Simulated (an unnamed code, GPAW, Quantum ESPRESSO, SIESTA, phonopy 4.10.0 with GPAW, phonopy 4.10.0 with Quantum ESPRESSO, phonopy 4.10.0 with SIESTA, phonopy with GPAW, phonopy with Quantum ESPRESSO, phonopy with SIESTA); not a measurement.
# BiPb3 (Pm-3m): modes at Γ in several programs

Wanted: relaxed cell and Γ modes of BiPb3 (Pm-3m), from more than one program.

Method: DFT PBE, scalar-relativistic, plane waves, JTH PAW pseudopotentials (first level), in Quantum ESPRESSO 7.5.

Report form: the programs' logs are mostly left out.

The structure was built from a prototype and need not be the compound's stable phase.

## Step 1: The structure

It takes space group Pm-3m (No. 221, cubic). The conventional cell has a = 4.919 Å, b = 4.919 Å, c = 4.919 Å, α = 90.00°, β = 90.00°, γ = 90.00°. Nearest to Bi lie 12 Pb at 3.48 Å. Pb has 8 Pb at 3.48 Å and 4 Bi at 3.48 Å nearest. Farther neighbours are not listed.

Coordinates:

```cif
data_structure
_symmetry_space_group_name_H-M 'Pm-3m'
_symmetry_Int_Tables_number 221
_cell_length_a 4.9192
_cell_length_b 4.9192
_cell_length_c 4.9192
_cell_angle_alpha 90.000
_cell_angle_beta 90.000
_cell_angle_gamma 90.000
_cell_volume 119.04
loop_
_atom_site_label
_atom_site_type_symbol
_atom_site_symmetry_multiplicity
_atom_site_Wyckoff_symbol
_atom_site_fract_x
_atom_site_fract_y
_atom_site_fract_z
_atom_site_occupancy
Bi1 Bi 1 a 0.00000 0.00000 0.00000 1
Pb1 Pb 3 c 0.00000 0.50000 0.50000 1
```

## Step 2: A first look

A cheap run with smearing and empty bands tells whether the crystal has a gap, which sets the smearing width and the k meshes later on.

This step: DFT PBE, scalar-relativistic, plane waves, PAW; PAW set soft_1 (unnamed code).

The input, input.yaml:

```yaml
crystal:
  lattice:
    - [4.91923579, 0.0, 0.0]
    - [0.0, 4.91923579, 0.0]
    - [0.0, 0.0, 4.91923579]
  atoms:
    - { symbol: Bi, position: [0.0, 0.0, 0.0] }
    - { symbol: Pb, position: [0.0, 0.5, 0.5] }
    - { symbol: Pb, position: [0.5, 0.0, 0.5] }
    - { symbol: Pb, position: [0.5, 0.5, 0.0] }
kpoints:
  mp_grid: { grid: [4, 4, 4] }
hamiltonian:
  xc: pbe
  pseudopotentials: { kind: paw, paw: { folder: soft_1 } }
scf:
  occupations: { method: gaussian, width: 0.1 }
output:
  forces: true
  stress: true
  eigenvalues: true
```

Command:

```bash
dft run input.yaml --threads 4 --pin off --max-ram 9216MiB --backend cpu --events-out ev --progress --plain --runs-dir out
```

Elapsed: 0.91 s, on 4 threads of Arm Neoverse V1, shared host; peak memory 0.4 GiB; 3.1 s of CPU time.

Worked out from the results:

```yaml
pressure: 4.412 GPa
volume_per_atom: 29.76 Å³
gap_on_the_k_mesh: 0 eV
```

No gap opens on this mesh, so smearing is kept; the start stands at 4.4 GPa.

## Step 3: Relaxing the cell, Quantum ESPRESSO PBE

A level has its own equilibrium cell, which is sought here; levels that aren't relaxed below take the first one's cell. Plane waves with JTH PAW potentials: the basis doesn't move with the atoms and converges with the cutoff.

This step: DFT PBE, scalar-relativistic, plane waves, JTH PAW pseudopotentials (Quantum ESPRESSO 7.5).

The input, relax.py:

```python
import os
import numpy as np
from ase.io import read, write
from ase.calculators.espresso import Espresso, EspressoProfile
from ase.constraints import FixSymmetry
from ase.optimize import BFGS
from ase.filters import FrechetCellFilter

def calculator(label):
    return Espresso(profile=EspressoProfile(command='mpirun -n 4 pw.x -nk 4', pseudo_dir=os.path.abspath('pseudo')), directory=label,
                    pseudopotentials={'Bi': 'Bi.upf', 'Pb': 'Pb.upf'}, kpts=(8, 8, 8),
                    input_data=dict(ecutwfc=54.0, ecutrho=270.0, occupations='smearing', smearing='fd', degauss=0.00735, conv_thr=1e-10,
                                    mixing_beta=0.7, electron_maxstep=200, tprnfor=True, tstress=True, disk_io='none'))

atoms = read('POSCAR')
atoms.set_constraint(FixSymmetry(atoms, symprec=1e-3))
atoms.calc = calculator('relax')
opt = BFGS(FrechetCellFilter(atoms), trajectory='relax.traj')
if not opt.run(fmax=0.002, steps=80):
    raise RuntimeError('relaxation not converged')
print('cell', atoms.cell.cellpar().round(4), 'volume per atom', round(atoms.get_volume() / len(atoms), 4))
```

The input, POSCAR:

```
Bi Pb
 1.0000000000000000
     4.9192357900000001    0.0000000000000000    0.0000000000000000
     0.0000000000000000    4.9192357900000001    0.0000000000000000
     0.0000000000000000    0.0000000000000000    4.9192357900000001
 Bi  Pb 
   1   3
Direct
  0.0000000000000000  0.0000000000000000  0.0000000000000000
  0.0000000000000000  0.5000000000000000  0.5000000000000000
  0.5000000000000000  0.0000000000000000  0.5000000000000000
  0.5000000000000000  0.5000000000000000  0.0000000000000000
```

Command:

```bash
python relax.py
```

Step by step:

```
step  energy less that of the first step (eV)  volume (Å³)
   1                                   0.0000       119.04
   2                                  -0.0201       119.88
   3                                  -0.1114       126.87
   4                                  -0.1140       127.65
```

| conventional cell, symmetrised | before | after | change |
| --- | --- | --- | --- |
| a (Å) | 4.919 | 5.035 | +2.4 % |
| b (Å) | 4.919 | 5.035 | +2.4 % |
| c (Å) | 4.919 | 5.035 | +2.4 % |
| volume (Å³/atom) | 29.76 | 31.91 | +7.2 % |

Final coordinates:

```
CELL_PARAMETERS angstrom
5.03508 0.00000 0.00000
0.00000 5.03508 0.00000
0.00000 0.00000 5.03508
ATOMIC_POSITIONS crystal
Bi 0.00000 0.00000 0.00000
Pb 0.00000 0.50000 0.50000
Pb 0.50000 0.00000 0.50000
Pb 0.50000 0.50000 0.00000
```

Numbers from this step:

```yaml
volume_per_atom: 31.91 Å³
```

The cutoff is raised for this step, since the stress converges more slowly than the forces and a low one would shrink the cell.

## Step 4: Forces on displaced atoms, Quantum ESPRESSO PBE (own cell)

At the zone centre all cells move alike, so single atoms of the unit cell are moved, by 0.03 Å along the few directions that symmetry leaves unlike.

The input, forces.py:

```python
import os
import numpy as np
from ase.io import read, write
from ase.calculators.espresso import Espresso, EspressoProfile
from glob import glob

def calculator(label):
    return Espresso(profile=EspressoProfile(command='mpirun -n 4 pw.x -nk 4', pseudo_dir=os.path.abspath('pseudo')), directory=label,
                    pseudopotentials={'Bi': 'Bi.upf', 'Pb': 'Pb.upf'}, kpts=(8, 8, 8),
                    input_data=dict(ecutwfc=40.0, ecutrho=200.0, occupations='smearing', smearing='fd', degauss=0.00735, conv_thr=1e-10,
                                    mixing_beta=0.7, electron_maxstep=200, tprnfor=True, tstress=False, disk_io='none'))

forces = []
for name in sorted(glob('POSCAR-*')):
    atoms = read(name, format='vasp')
    atoms.calc = calculator(name.replace('POSCAR', 'disp'))
    forces.append(atoms.get_forces())
    print(name, 'energy', round(atoms.get_potential_energy(), 6), 'eV  largest force', round(float(abs(forces[-1]).max()), 5), 'eV/A', flush=True)
np.save('forces.npy', np.array(forces))
```

The input, POSCAR:

```
Bi Pb
 1.0000000000000000
     5.0350820999999986    0.0000000000000000    0.0000000000000000
     0.0000000000000000    5.0350820999999986    0.0000000000000000
     0.0000000000000000    0.0000000000000000    5.0350820999999986
 Bi  Pb 
   1   3
Direct
  0.0000000000000000  0.0000000000000000  0.0000000000000000
  0.0000000000000000  0.5000000000000000  0.5000000000000000
  0.5000000000000000  0.0000000000000000  0.5000000000000000
  0.5000000000000000  0.5000000000000000  0.0000000000000000
```

The input, displace.py:

```python
import phonopy
from phonopy.interface.calculator import read_crystal_structure, write_supercells_with_displacements

cell, info = read_crystal_structure('POSCAR', interface_mode='vasp')
ph = phonopy.Phonopy(cell, supercell_matrix=[1, 1, 1], primitive_matrix='P')
ph.generate_displacements(distance=0.03)
write_supercells_with_displacements('vasp', ph.supercell, ph.supercells_with_displacements)
ph.save('phonopy_disp.yaml')
print(len(ph.supercells_with_displacements), 'displaced supercells of', len(ph.supercell), 'atoms')
```

Command:

```bash
python displace.py
python forces.py
```

Hardware: 4 MPI ranks.

The largest force components lie between 0.026 and 0.029 eV/Å. The forces are taken at 40 Ry, well under the cutoff of the relaxation, so they carry a larger basis error.

## Step 5: From forces to phonons, Quantum ESPRESSO PBE (own cell)

Forces over shifts give the constants, symmetry fills in the rest, and the drift of the forces is removed so that the acoustic modes vanish at Γ.

The input, phonons.py:

```python
import numpy as np
import phonopy

ph = phonopy.load('phonopy_disp.yaml', produce_fc=False, is_nac=False)
f = np.load('forces.npy')
ph.forces = f - f.mean(axis=1, keepdims=True)
ph.produce_force_constants()
ph.symmetrize_force_constants()
ph.run_qpoints([[0, 0, 0]])
print('THz', np.round(ph.qpoints.frequencies[0], 3))
ph.set_irreps([0, 0, 0], degeneracy_tolerance=0.05)
ph.show_irreps()
```

Command:

```bash
python phonons.py
```

Numbers from this step:

* highest optical zone-centre mode (no LO-TO term): 67.48 cm⁻¹
* lowest optical zone-centre mode: 24.95 cm⁻¹

No LO-TO term; unit eigenvectors of the mass-weighted matrix. The modes at Γ (shares of kinetic energy by element, %):

| mode | frequency (cm⁻¹) | symmetry | Bi % | Pb % |
| --- | --- | --- | --- | --- |
| 1 | 0.0 | T1u | 25 | 75 |
| 2 | 0.0 | T1u | 25 | 75 |
| 3 | 0.0 | T1u | 25 | 75 |
| 4 | 24.9 | T1u | 59 | 41 |
| 5 | 24.9 | T1u | 59 | 41 |
| 6 | 24.9 | T1u | 59 | 41 |
| 7 | 27.1 | T2u | 0 | 100 |
| 8 | 27.1 | T2u | 0 | 100 |
| 9 | 27.1 | T2u | 0 | 100 |
| 10 | 67.5 | T1u | 16 | 84 |
| 11 | 67.5 | T1u | 16 | 84 |
| 12 | 67.5 | T1u | 16 | 84 |

Displacements in mode 5 (24.9 cm⁻¹), the largest set to 1:
```
Bi1  0.00  0.20  1.00
Pb2  0.00 -0.02 -0.09
Pb3  0.00 -0.16 -0.09
Pb4  0.00 -0.02 -0.84
```

Displacements in mode 11 (67.5 cm⁻¹), the largest set to 1:
```
Bi1  0.00 -0.03  0.69
Pb2  0.00  0.03 -0.85
Pb3  0.00 -0.04 -0.85
Pb4  0.00  0.03  1.00
```

The lowest optical mode at Γ lies at 25 cm⁻¹.

## Step 6: Relaxing the cell, GPAW PBE

A level has its own equilibrium cell, which is sought here; levels that aren't relaxed below take the first one's cell. Plane waves don't move with the atoms and converge with the cutoff; the PAW setups add fixed atomic parts.

This step: DFT PBE, scalar-relativistic, plane waves, GPAW PAW setups (GPAW 26.7.0).

The input, relax.py:

```python
import os
import numpy as np
from ase.io import read, write
from gpaw import GPAW, PW, FermiDirac
from ase.constraints import FixSymmetry
from ase.optimize import BFGS
from ase.filters import FrechetCellFilter

def calculator(label):
    return GPAW(mode=PW(650), xc='PBE', kpts={'size': (8, 8, 8), 'gamma': True}, occupations=FermiDirac(0.1),
                convergence={'forces': 1e-4, 'density': 1e-7}, maxiter=200, txt=label + '.txt')

atoms = read('POSCAR')
atoms.set_constraint(FixSymmetry(atoms, symprec=1e-3))
atoms.calc = calculator('relax')
opt = BFGS(FrechetCellFilter(atoms), trajectory='relax.traj')
if not opt.run(fmax=0.002, steps=80):
    raise RuntimeError('relaxation not converged')
print('cell', atoms.cell.cellpar().round(4), 'volume per atom', round(atoms.get_volume() / len(atoms), 4))
```

POSCAR is that of step 4.

Command:

```bash
mpirun -n 4 gpaw python relax.py
```

Hardware: 4 MPI ranks.

Relaxation path:

```csv
step,energy less that of the first step (eV),volume (Å³)
1,0.0000,127.65
2,-0.0001,127.70
3,-0.0004,128.24
```

```
conventional cell, symmetrised  before  after  change
                         a (Å)   5.035  5.043  +0.2 %
                         b (Å)   5.035  5.043  +0.2 %
                         c (Å)   5.035  5.043  +0.2 %
              volume (Å³/atom)   31.91  32.06  +0.5 %
```

Final coordinates:

```cif
data_structure
_symmetry_space_group_name_H-M 'P 1'
_symmetry_Int_Tables_number 1
_cell_length_a 5.0429
_cell_length_b 5.0429
_cell_length_c 5.0429
_cell_angle_alpha 90.000
_cell_angle_beta 90.000
_cell_angle_gamma 90.000
_cell_volume 128.24
loop_
_atom_site_label
_atom_site_type_symbol
_atom_site_fract_x
_atom_site_fract_y
_atom_site_fract_z
_atom_site_occupancy
Bi1 Bi 0.00000 0.00000 0.00000 1
Pb2 Pb 0.00000 0.50000 0.50000 1
Pb3 Pb 0.50000 0.00000 0.50000 1
Pb4 Pb 0.50000 0.50000 0.00000 1
```

Worked out from the results:

```yaml
volume_per_atom: 32.06 Å³
```

Its volume is 0.5 % above that of the first level. The cutoff is raised for this step, since the stress converges more slowly than the forces and a low one would shrink the cell.

## Step 7: Forces on displaced atoms, GPAW PBE (own cell)

The input, forces.py:

```python
import os
import numpy as np
from ase.io import read, write
from gpaw import GPAW, PW, FermiDirac
from glob import glob
from ase.parallel import parprint, world

def calculator(label):
    return GPAW(mode=PW(500), xc='PBE', kpts={'size': (8, 8, 8), 'gamma': True}, occupations=FermiDirac(0.1),
                convergence={'forces': 1e-4, 'density': 1e-7}, maxiter=200, txt=label + '.txt')

forces = []
for name in sorted(glob('POSCAR-*')):
    atoms = read(name, format='vasp')
    atoms.calc = calculator(name.replace('POSCAR', 'disp'))
    forces.append(atoms.get_forces())
    parprint(name, 'energy', round(atoms.get_potential_energy(), 6), 'eV  largest force', round(float(abs(forces[-1]).max()), 5), 'eV/A', flush=True)
if world.rank == 0:
    np.save('forces.npy', np.array(forces))
```

The input, POSCAR:

```
Bi Pb
 1.0000000000000000
     5.0428708000000002    0.0000000000000000    0.0000000000000000
     0.0000000000000000    5.0428708000000002    0.0000000000000000
     0.0000000000000000    0.0000000000000000    5.0428708000000002
 Bi  Pb 
   1   3
Direct
  0.0000000000000000  0.0000000000000000  0.0000000000000000
  0.0000000000000000  0.5000000000000000  0.5000000000000000
  0.5000000000000000  0.0000000000000000  0.5000000000000000
  0.5000000000000000  0.5000000000000000  0.0000000000000000
```

displace.py is that of step 4.

Command:

```bash
python displace.py
mpirun -n 4 gpaw python forces.py
```

Worked out from the results:

```
net force left over, by displaced cell : 2.00e-5, 2.00e-5 eV/Å
```

The largest force components lie between 0.022 and 0.027 eV/Å.

## Step 8: From forces to phonons, GPAW PBE (own cell)

phonons.py is that of step 5.

Command:

```bash
python phonons.py
```

Worked out from the results:

```yaml
highest_optical_zone_centre_mode_no_lo_to_term: 65.14 cm⁻¹
lowest_optical_zone_centre_mode: 21.25 cm⁻¹
```

No LO-TO term; unit eigenvectors of the mass-weighted matrix. The modes at Γ (shares of kinetic energy by element, %):

```
mode  frequency (cm⁻¹)  symmetry  Bi %  Pb %
   1               0.0       T1u    25    75
   2               0.0       T1u    25    75
   3               0.0       T1u    25    75
   4              21.2       T1u    59    41
   5              21.2       T1u    59    41
   6              21.2       T1u    59    41
   7              24.0       T2u     0   100
   8              24.0       T2u     0   100
   9              24.0       T2u     0   100
  10              65.1       T1u    16    84
  11              65.1       T1u    16    84
  12              65.1       T1u    16    84
```

Displacements in mode 4 (21.2 cm⁻¹), the largest set to 1:
```
Bi1 -0.37 -0.23  1.00
Pb2  0.31  0.02 -0.09
Pb3  0.03  0.19 -0.09
Pb4  0.03  0.02 -0.84
```

Displacements in mode 12 (65.1 cm⁻¹), the largest set to 1:
```
Bi1  0.00 -0.01  0.69
Pb2  0.00  0.01 -0.85
Pb3  0.00 -0.01 -0.85
Pb4  0.00  0.01  1.00
```

The highest optical mode goes from 67.5 cm⁻¹ in the first level to 65.1 cm⁻¹, in a cell 0.5 % larger, which alone would push it that way.

## Step 9: The two compared: Quantum ESPRESSO PBE JTH PAW 40 (own cell) and GPAW PBE 500 (own cell)

Both runs label their modes, so like is set beside like.

Numbers from this step:

```
root-mean-square difference : 3.09 cm⁻¹
largest difference          : 3.7 cm⁻¹
```

Optical modes, paired by symmetry label. Frequencies side by side, by row:

```csv
q (reciprocal lattice),mode,Quantum ESPRESSO PBE JTH PAW 40 (own cell) (cm⁻¹),GPAW PBE 500 (own cell) (cm⁻¹)
0 0 0,4,24.95,21.25
0 0 0,5,24.95,21.25
0 0 0,6,24.95,21.25
0 0 0,7,27.07,23.98
0 0 0,8,27.07,23.98
0 0 0,9,27.07,23.98
0 0 0,10,67.48,65.14
0 0 0,11,67.48,65.14
0 0 0,12,67.48,65.14
```

The largest difference on the solved modes is 3.7 cm⁻¹, 5.5 % of the first level's highest frequency, on a mode that goes from 25 to 21 cm⁻¹.

## Step 10: The ladder

Results are set side by side.

Optical modes at the zone centre, no LO-TO term. Levels:

| level | volume (Å³/atom) | highest (cm⁻¹) | median (cm⁻¹) | lowest optical (cm⁻¹) | imaginary modes |
| --- | --- | --- | --- | --- | --- |
| Quantum ESPRESSO PBE JTH PAW 40 (own cell) | 31.91 | 67.5 | 27.1 | 24.9 | 0 |
| GPAW PBE 500 (own cell) | 32.06 | 65.1 | 24 | 21.2 | 0 |

The highest mode spans 65.1 to 67.5 cm⁻¹ over the rows.

## Step 11: What came out

```yaml
space_group_after_relaxation: Pm-3m
highest_and_lowest_optical_mode_quantum_espresso_pbe_jth_paw_40_own_cell: 68 and 25 cm⁻¹
highest_and_lowest_optical_mode_gpaw_pbe_500_own_cell: 65 and 21 cm⁻¹
highest_optical_zone_centre_mode_no_lo_to_term_first_level: 67.5 cm⁻¹
```

**Reading.** With Quantum ESPRESSO PBE the optical modes of BiPb3 at the zone centre run from 25 to 67 cm⁻¹, so it is stable at Γ. Each in its own relaxed cell, GPAW PBE 500 misses Quantum ESPRESSO PBE JTH PAW 40 by 4.6 % of its highest frequency (root mean square). Run on this crystal but set aside and not shown: SIESTA PBE DZP (a faulty published potential; it missed the first level by 18 % in the root mean square); SIESTA PBE SZP (a faulty published potential; it missed the first level by 25 % in the root mean square). No row of the table has an imaginary mode at the zone centre; other wavevectors were not solved. Left out of this account: PBE with numerical atomic orbitals (DZP), PseudoDojo NC converted to PSML, since a potential file or the pair correction is known to be faulty here; PBE with numerical atomic orbitals (SZP), PseudoDojo NC converted to PSML, since a potential file or the pair correction is known to be faulty here. What is said of the levels holds for those shown. These are harmonic frequencies at zero temperature: anharmonic shifts and linewidths and thermal expansion are left out. Spin-orbit coupling is left out, which can matter for the heavy elements here. In a metal the frequencies hang on the k mesh and the smearing, most of all near Kohn anomalies. The runs are without spin polarisation, although the cell has an odd electron count or an open d or f shell, so a magnetic state was not tested. The structure is a hypothetical one, built on a prototype. The electrons are smeared by 0.1 eV in the forces, which acts like an electron temperature; in a metal or semimetal, modes can move by several per cent with it and with the k mesh.

[Host names and launcher messages were left out of these logs when they were recorded.]

[Logs are printed without paths, hosts, clocks, repeated set-up lines and the standing remarks that a program may print on its own settings, such as how far it seeks lower states.]

[Hosts, paths, dates, database ids (printed as entryN), source tags and the programs' standing remarks are cut or masked in the printed files.]
